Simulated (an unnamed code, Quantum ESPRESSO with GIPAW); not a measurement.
# 13C and 1H NMR of CHO2, calculated

The task is to compute the NMR parameters of CHO2 site by site.

Program: Quantum ESPRESSO with GIPAW 8.0dev (patched build). Level of theory: DFT, PBEsol, plane-wave PAW (pslibrary 1.0.0 recipes), scalar-relativistic, GIPAW; a patched development version of the program. Results are calculated unless marked as measured.

## 1. Starting point

It takes space group P2_1/c (No. 14, monoclinic). Conventional cell: a = 5.327 Å, b = 6.013 Å, c = 5.446 Å, α = 90.00°, β = 115.80°, γ = 90.00°. Nearest to O lie 1 H at 1.04 Å and 1 C at 1.30 Å. Nearest to O lie 1 C at 1.23 Å. C has 2 O at 1.23 to 1.30 Å and 1 C at 1.55 Å nearest. H has 1 O at 1.04 Å nearest. Farther neighbours and most contacts between anions are not listed.

The cell is an entry of the Crystallography Open Database; it need not be the form that is stable at ambient conditions.

This structure had its atoms relaxed beforehand (DFT, PBEsol, plane-wave PAW (pslibrary 1.0.0 recipes), Quantum ESPRESSO with GIPAW), starting from the database entry, since shieldings follow bond lengths closely.

## 2. Ground state

GIPAW is a response on top of the ground state, so the wavefunctions come first. Their errors pass straight into the induced current, hence the tight threshold. No empty states are asked for: the response is solved without them. The mesh has a spacing of 0.27 Å⁻¹ at most. The PAW files were made with ld1.x from the pslibrary 1.0.0 recipes, with GIPAW reconstruction switched on.

Input file scf.in:

```
&control
  calculation = 'scf'
  prefix = 'x'
  outdir = './tmp/'
  pseudo_dir = './'
/
&system
  ibrav = 0
  nat = 16
  ntyp = 3
  ecutwfc = 55
  ecutrho = 330
  nbnd = 34
/
&electrons
  conv_thr = 1.0d-10
  mixing_beta = 0.7
  electron_maxstep = 100
/
ATOMIC_SPECIES
  O 15.999 O.pbesol-n-kjpaw_psl.1.0.0-gipaw.UPF
  C 12.011 C.pbesol-n-kjpaw_psl.1.0.0-gipaw.UPF
  H 1.008 H.pbesol-kjpaw_psl.1.0.0-gipaw.UPF
CELL_PARAMETERS angstrom
  5.32660000 0.00000000 0.00000000
  0.00000000 6.01260000 0.00000000
  -2.37009447 0.00000000 4.90277590
ATOMIC_POSITIONS crystal
  O 0.16484275 0.10590452 0.30053847
  O 0.83515725 0.60590452 0.19946153
  O 0.83515725 0.89409548 0.69946153
  O 0.16484275 0.39409548 0.80053847
  O 0.31908667 0.89490193 0.68041275
  O 0.68091333 0.39490193 0.81958725
  O 0.68091333 0.10509807 0.31958725
  O 0.31908667 0.60509807 0.18041275
  C 0.35576439 0.99690747 0.50204378
  C 0.64423561 0.49690747 -0.00204378
  C 0.64423561 0.00309253 0.49795622
  C 0.35576439 0.50309253 1.00204378
  H 0.97580091 0.09918950 0.31245375
  H 0.02419909 0.59918950 0.18754625
  H 0.02419909 0.90081050 0.68754625
  H 0.97580091 0.40081050 0.81245375
K_POINTS automatic
  5 4 5 1 1 1
```

The run is started by

```sh
mpirun -np 4 pw.x -nk 4 -in scf.in > scf.out
```

The program printed:

```text
using ibrav=0 with symmetry is DISCOURAGED, use correct ibrav instead

     bravais-lattice index     =            0
     lattice parameter (alat)  =      10.0658  a.u.
     unit-cell volume          =    1059.6222 (a.u.)^3
     number of atoms/cell      =           16
     number of atomic types    =            3
     number of electrons       =        68.00
     number of Kohn-Sham states=           34
     kinetic-energy cutoff     =      55.0000  Ry
     charge density cutoff     =     330.0000  Ry
     scf convergence threshold =      1.0E-10
     mixing beta               =       0.7000
     number of iterations used =            8  plain     mixing
     Exchange-correlation= SLA-PW-PSX-PSC
                           (   1   4  10   8   0   0   0)
[...]
O                 6.00    15.99900     O ( 1.00)
     C                 4.00    12.01100     C ( 1.00)
     H                 1.00     1.00800     H ( 1.00)

      4 Sym. Ops., with inversion, found ( 2 have fractional translation)
[...]
number of k points=    26
[...]
Dense  grid:   107273 G-vectors     FFT dimensions: (  60,  72,  60)

     Smooth grid:    58383 G-vectors     FFT dimensions: (  48,  54,  50)

     Check: negative core charge=   -0.000008

     Initial potential from superposition of free atoms

     starting charge      67.9998, renormalised to      68.0000
     Starting wfcs are   52 randomized atomic wfcs

     Self-consistent Calculation

     iteration #  1     ecut=    55.00 Ry     beta= 0.70
     Davidson diagonalization with overlap
     ethr =  1.00E-02,  avg # of iterations =  2.0

     total energy              =    -405.11791735 Ry
     estimated scf accuracy    <       1.86858599 Ry

     iteration #  2     ecut=    55.00 Ry     beta= 0.70
     Davidson diagonalization with overlap
     ethr =  2.75E-03,  avg # of iterations =  7.8

     total energy              =    -406.19828654 Ry
     estimated scf accuracy    <       1.21626173 Ry

     iteration #  3     ecut=    55.00 Ry     beta= 0.70
     Davidson diagonalization with overlap
     ethr =  1.79E-03,  avg # of iterations =  2.0

     total energy              =    -406.09110033 Ry
     estimated scf accuracy    <       0.34033275 Ry

[...]
c_bands:  5 eigenvalues not converged
     c_bands:  2 eigenvalues not converged
     c_bands:  2 eigenvalues not converged
[...]
c_bands: 23 eigenvalues not converged on the other pools
[...]
c_bands: 8 eigenvalues not converged on the other pools
[...]
c_bands:  1 eigenvalues not converged
     c_bands:  1 eigenvalues not converged
     c_bands: 12 eigenvalues not converged on the other pools
[...]
c_bands: 4 eigenvalues not converged on the other pools
[...]
total energy              =    -406.44864687 Ry
[...]
iteration # 48     ecut=    55.00 Ry     beta= 0.70
     Davidson diagonalization with overlap
     ethr =  5.91E-13,  avg # of iterations =  8.6

     total energy              =    -406.44864688 Ry
     estimated scf accuracy    <          2.0E-10 Ry

     iteration # 49     ecut=    55.00 Ry     beta= 0.70
     Davidson diagonalization with overlap
     ethr =  2.94E-13,  avg # of iterations =  7.7

     End of self-consistent calculation
     [one-electron energies left out]

!    total energy              =    -406.44864688 Ry
     total all-electron energy =     -1508.463461 Ry
     estimated scf accuracy    <          3.5E-12 Ry

     The total energy is the sum of the following terms:
     one-electron contribution =    -173.77961747 Ry
     hartree contribution      =     117.40840174 Ry
     xc contribution           =     -79.53891324 Ry
     ewald contribution        =    -173.52659915 Ry
     one-center paw contrib.   =     -97.01191876 Ry

     convergence has been achieved in  49 iterations
[...]
JOB DONE.
```

The job ended after 3.7 min (4 MPI ranks of Arm Neoverse V2, shared host; peak memory 0.66 GiB).

It converged in 49 cycles to an estimated accuracy of 4e-12 Ry, on 26 irreducible k-points.

## 3. Shieldings

A uniform field breaks periodicity, so gipaw.x applies it as a wave of small q and takes the limit. It solves for the first-order states, builds the induced current and gets the field at each nucleus by Biot–Savart; the PAW spheres add what the smooth waves miss near the nuclei. pawproj makes the reconstruction use the PAW data sets' own projectors.

Input file nmr.in:

```
&inputgipaw
  job = 'nmr'
  prefix = 'x'
  tmp_dir = './tmp/'
  restart_mode = 'from_scratch'
  verbosity = 'low'
  q_gipaw = 0.01
  spline_ps = .true.
  conv_threshold = 1.0d-11
  use_nmr_macroscopic_shape = .false.
  pawproj(1) = .true.
  pawproj(2) = .true.
  pawproj(3) = .true.
/
```

The run is started by

```sh
mpirun -np 4 gipaw.x -in nmr.in > nmr.out
```

The program printed:

```text
[banner, memory and clock lines left out]
[a note of our patched build left out]

     Parallelizing q-star over 1 images

     IMPORTANT: XC functional enforced from input :
     Exchange-correlation= PBESOL
                           (   1   4  10   8   0   0   0)
     Any further DFT definition will be discarded
     Please, verify this is what you really want

     Check: negative core charge=   -0.000008
[...]
projs nearly linearly dependent: l=0  n1,n2= 1, 2  s=  0.99970544
[...]
alpha_pv=     44.2898 eV

     spline_ps is .false., expect some extrapolation errors

     q-space interpolation up to    66.00 Rydberg

     GIPAW job: nmr
     NMR macroscopic correction: no
[...]
Computing the magnetic susceptibility     isolve=0    ethr=  0.1000E-10
     Starting from scratch
     k-point #    1 of    26      pool #  1    cpu time:       0.6
[...]
End of magnetic susceptibility calculation

     f-sum rule (1st term):
           -63.8322          0.0000          0.0004
             0.0000        -63.8610          0.0000
             0.0003          0.0000        -63.8554

     f-sum rule (2nd term):
            -1.4246          0.0000         -0.0003
             0.0000         -1.3958          0.0000
            -0.0002          0.0000         -1.4016

     f-sum rule (should be   -65.2532):
           -65.2568          0.0000          0.0001
             0.0000        -65.2568          0.0000
             0.0001          0.0000        -65.2570

[... susceptibilities left out ...]
     Contributions to the NMR chemical shifts: -------------------------------

     Macroscopic shape contribution in ppm:                    0.00
             0.0000          0.0000          0.0000
             0.0000          0.0000          0.0000
             0.0000          0.0000          0.0000

     Core contribution in ppm:

     Atom  1  O   pos: (  0.031117  0.119544  0.276625)  core sigma:         270.50
     Atom  2  O   pos: (  0.746406  0.683938  0.183591)  core sigma:         270.50
     Atom  3  O   pos: (  0.523929  1.009244  0.643807)  core sigma:         270.50
     Atom  4  O   pos: ( -0.191360  0.444850  0.736842)  core sigma:         270.50
     Atom  5  O   pos: (  0.016334  1.010154  0.626274)  core sigma:         270.50
     Atom  6  O   pos: (  0.316234  0.445760  0.754375)  core sigma:         270.50
     Atom  7  O   pos: (  0.538712  0.118633  0.294159)  core sigma:         270.50
     Atom  8  O   pos: (  0.238811  0.683027  0.166058)  core sigma:         270.50
     Atom  9  C   pos: (  0.132378  1.125297  0.462097)  core sigma:         199.99
     Atom 10  C   pos: (  0.645145  0.560903 -0.001881)  core sigma:         199.99
     Atom 11  C   pos: (  0.422668  0.003491  0.458335)  core sigma:         199.99
     Atom 12  C   pos: ( -0.090099  0.567885  0.922314)  core sigma:         199.99
     Atom 13  H   pos: (  0.836773  0.111964  0.287593)  core sigma:           0.00
     Atom 14  H   pos: ( -0.059250  0.676358  0.172624)  core sigma:           0.00
     Atom 15  H   pos: ( -0.281728  1.016824  0.632840)  core sigma:           0.00
     Atom 16  H   pos: (  0.614296  0.452430  0.747809)  core sigma:           0.00

     Bare contribution in ppm:

     Atom  1  O   pos: (  0.031117  0.119544  0.276625)  bare sigma:          13.69
[...]
Atom  2  O   pos: (  0.746406  0.683938  0.183591)  bare sigma:          13.69
[...]
Atom  3  O   pos: (  0.523929  1.009244  0.643807)  bare sigma:          13.69
[...]
Atom  4  O   pos: ( -0.191360  0.444850  0.736842)  bare sigma:          13.69
[...]
Atom  5  O   pos: (  0.016334  1.010154  0.626274)  bare sigma:         -20.53
[...]
Atom  6  O   pos: (  0.316234  0.445760  0.754375)  bare sigma:         -20.53
[...]
Atom  7  O   pos: (  0.538712  0.118633  0.294159)  bare sigma:         -20.53
[...]
Atom  8  O   pos: (  0.238811  0.683027  0.166058)  bare sigma:         -20.53
[...]
Atom  9  C   pos: (  0.132378  1.125297  0.462097)  bare sigma:         -82.36
[...]
Atom 10  C   pos: (  0.645145  0.560903 -0.001881)  bare sigma:         -82.36
[...]
Atom 11  C   pos: (  0.422668  0.003491  0.458335)  bare sigma:         -82.36
[...]
Atom 12  C   pos: ( -0.090099  0.567885  0.922314)  bare sigma:         -82.36
[...]
Atom 13  H   pos: (  0.836773  0.111964  0.287593)  bare sigma:           7.79
[...]
Atom 14  H   pos: ( -0.059250  0.676358  0.172624)  bare sigma:           7.79
[...]
Atom 15  H   pos: ( -0.281728  1.016824  0.632840)  bare sigma:           7.79
[...]
Atom 16  H   pos: (  0.614296  0.452430  0.747809)  bare sigma:           7.79
[...]
Diamagnetic contribution in ppm:

     Atom  1  O   pos: (  0.031117  0.119544  0.276625)  dia sigma:          17.78
[...]
Atom  2  O   pos: (  0.746406  0.683938  0.183591)  dia sigma:          17.78
[...]
Atom  1  O   pos: (  0.031117  0.119544  0.276625)  para_oo sigma:          -1.49
[...]
Atom  2  O   pos: (  0.746406  0.683938  0.183591)  para_oo sigma:          -1.49
[...]
Atom  3  O   pos: (  0.523929  1.009244  0.643807)  para_oo sigma:          -1.49
[...]
Atom  4  O   pos: ( -0.191360  0.444850  0.736842)  para_oo sigma:          -1.49
[...]
Atom  5  O   pos: (  0.016334  1.010154  0.626274)  para_oo sigma:          -2.08
[...]
Atom  6  O   pos: (  0.316234  0.445760  0.754375)  para_oo sigma:          -2.08
[...]
Atom  7  O   pos: (  0.538712  0.118633  0.294159)  para_oo sigma:          -2.08
[...]
Atom  8  O   pos: (  0.238811  0.683027  0.166058)  para_oo sigma:          -2.08
[...]
Atom  9  C   pos: (  0.132378  1.125297  0.462097)  para_oo sigma:          -0.59
[...]
Atom 10  C   pos: (  0.645145  0.560903 -0.001881)  para_oo sigma:          -0.59
[...]
Atom 11  C   pos: (  0.422668  0.003491  0.458335)  para_oo sigma:          -0.59
[...]
Atom 12  C   pos: ( -0.090099  0.567885  0.922314)  para_oo sigma:          -0.59
[...]
Atom 13  H   pos: (  0.836773  0.111964  0.287593)  para_oo sigma:           0.00
[...]
Atom 14  H   pos: ( -0.059250  0.676358  0.172624)  para_oo sigma:           0.00
[...]
Atom 15  H   pos: ( -0.281728  1.016824  0.632840)  para_oo sigma:           0.00
[...]
Atom 16  H   pos: (  0.614296  0.452430  0.747809)  para_oo sigma:           0.00
[...]
Paramagnetic US L_R Q_R contribution in ppm:

     Atom  1  O   pos: (  0.031117  0.119544  0.276625)  para_lq sigma:        -211.41
[...]
Atom  2  O   pos: (  0.746406  0.683938  0.183591)  para_lq sigma:        -211.41
[...]
Atom  3  O   pos: (  0.523929  1.009244  0.643807)  para_lq sigma:        -211.41
[...]
Atom  4  O   pos: ( -0.191360  0.444850  0.736842)  para_lq sigma:        -211.41
[...]
Atom  5  O   pos: (  0.016334  1.010154  0.626274)  para_lq sigma:        -219.89
[...]
Atom  6  O   pos: (  0.316234  0.445760  0.754375)  para_lq sigma:        -219.89
[...]
Atom  7  O   pos: (  0.538712  0.118633  0.294159)  para_lq sigma:        -219.89
[...]
Atom  8  O   pos: (  0.238811  0.683027  0.166058)  para_lq sigma:        -219.89
[...]
Atom  9  C   pos: (  0.132378  1.125297  0.462097)  para_lq sigma:         -28.50
[...]
Atom 10  C   pos: (  0.645145  0.560903 -0.001881)  para_lq sigma:         -28.50
[...]
Atom 11  C   pos: (  0.422668  0.003491  0.458335)  para_lq sigma:         -28.50
[...]
Atom 12  C   pos: ( -0.090099  0.567885  0.922314)  para_lq sigma:         -28.50
[...]
Atom 13  H   pos: (  0.836773  0.111964  0.287593)  para_lq sigma:           0.00
[...]
Atom 14  H   pos: ( -0.059250  0.676358  0.172624)  para_lq sigma:           0.00
[...]
Atom 15  H   pos: ( -0.281728  1.016824  0.632840)  para_lq sigma:           0.00
[...]
Atom 16  H   pos: (  0.614296  0.452430  0.747809)  para_lq sigma:           0.00
[...]
Total NMR chemical shifts in ppm: ---------------------------------------
     (adopting the Simpson convention for anisotropy and asymmetry)-----------

     Atom  1  O   pos: (  0.031117  0.119544  0.276625)  Total sigma:          57.28
           -71.0861        -24.4017         27.8897
           -78.8820        151.7222         65.3278
           102.9990         75.3270         91.2187

     O       1    anisotropy:   -257.71    eta:    0.6411
[...]
Atom  2  O   pos: (  0.746406  0.683938  0.183591)  Total sigma:          57.28
[... its tensor is left out ...]
     Atom  3  O   pos: (  0.523929  1.009244  0.643807)  Total sigma:          57.28
[... its tensor is left out ...]
     Atom  4  O   pos: ( -0.191360  0.444850  0.736842)  Total sigma:          57.28
[... its tensor is left out ...]
     Atom  5  O   pos: (  0.016334  1.010154  0.626274)  Total sigma:         -58.54
          -214.7031         -5.0710         -6.6319
             9.3216         96.6208        205.3288
           -30.5323        199.9007        -57.5324

     O       5    anisotropy:    442.55    eta:    0.1268
[...]
Atom  6  O   pos: (  0.316234  0.445760  0.754375)  Total sigma:         -58.54
[... its tensor is left out ...]
     Atom  7  O   pos: (  0.538712  0.118633  0.294159)  Total sigma:         -58.54
[... its tensor is left out ...]
     Atom  8  O   pos: (  0.238811  0.683027  0.166058)  Total sigma:         -58.54
[... its tensor is left out ...]
     Atom  9  C   pos: (  0.132378  1.125297  0.462097)  Total sigma:          -2.43
           -77.1066         16.0092        -26.7985
            22.7415         42.4669         19.0827
           -34.3361         17.7187         27.3613

     C       9    anisotropy:   -130.79    eta:    0.3129
[...]
Atom 10  C   pos: (  0.645145  0.560903 -0.001881)  Total sigma:          -2.43
[... its tensor is left out ...]
     Atom 11  C   pos: (  0.422668  0.003491  0.458335)  Total sigma:          -2.43
[... its tensor is left out ...]
     Atom 12  C   pos: ( -0.090099  0.567885  0.922314)  Total sigma:          -2.43
[... its tensor is left out ...]
     Atom 13  H   pos: (  0.836773  0.111964  0.287593)  Total sigma:           8.64
            24.4388         -0.9779          1.1178
            -1.3684          0.0025         -1.5946
             0.6060         -2.3148          1.4758

     H      13    anisotropy:     23.84    eta:    0.2579
[...]
Atom 14  H   pos: ( -0.059250  0.676358  0.172624)  Total sigma:           8.64
[... its tensor is left out ...]
     Atom 15  H   pos: ( -0.281728  1.016824  0.632840)  Total sigma:           8.64
[... its tensor is left out ...]
     Atom 16  H   pos: (  0.614296  0.452430  0.747809)  Total sigma:           8.64
[... its tensor is left out ...]
```

Wall time 21 min (4 MPI ranks); peak memory 0.42 GiB.

The f-sum rule is met to 0.0038 of 65.3 (0.006 %). Converged shieldings require that this miss be small, but a small miss does not prove them.

From the symmetric part of each tensor, with principal values σ11 ≤ σ22 ≤ σ33: σ_iso is their mean, the span is σ33 − σ11 and the skew 3(σ_iso − σ22)/span. (gipaw.x prints an anisotropy in another convention.)

```
site  atom no.  atoms in cell  σ_iso (ppm)  span (ppm)   skew
O(1)         1              4         57.3       312.8  -0.30
O(2)         5              4        -58.5       461.3   0.84
   C         9              4         -2.4       144.4  -0.62
   H        13              4         8.64       25.89   0.68
```

The macroscopic shape term is switched off. For a spherical sample the valence susceptibility of this run would add about 6 ppm to every site, a rough estimate, since the susceptibility converges slowly and lacks part of the PAW terms. Differences within the crystal don't depend on it, but shieldings of different compounds can't be compared to better than a few ppm without it.

In this run the largest span is that of O(2) (site symmetry 1), with principal values -224.8, -187.3 and 236.5 ppm. On O(2) the middle shielded direction lies along its short bond to C.

(Part 1 of 2 ends here.)

[Banner, clock, file and message-heading lines were taken out of the pw.x and gipaw.x logs.]

[Logs are printed without paths, hosts, clocks, repeated set-up lines and the standing remarks that a program may print on its own settings, such as how far it seeks lower states.]

[Hosts, paths, dates, database ids (printed as entryN), source tags and the programs' standing remarks are cut or masked in the printed files.]

[Where no reference line passes its bar on scatter, no shift is given, so a measured shift of this compound may stand uncompared.]
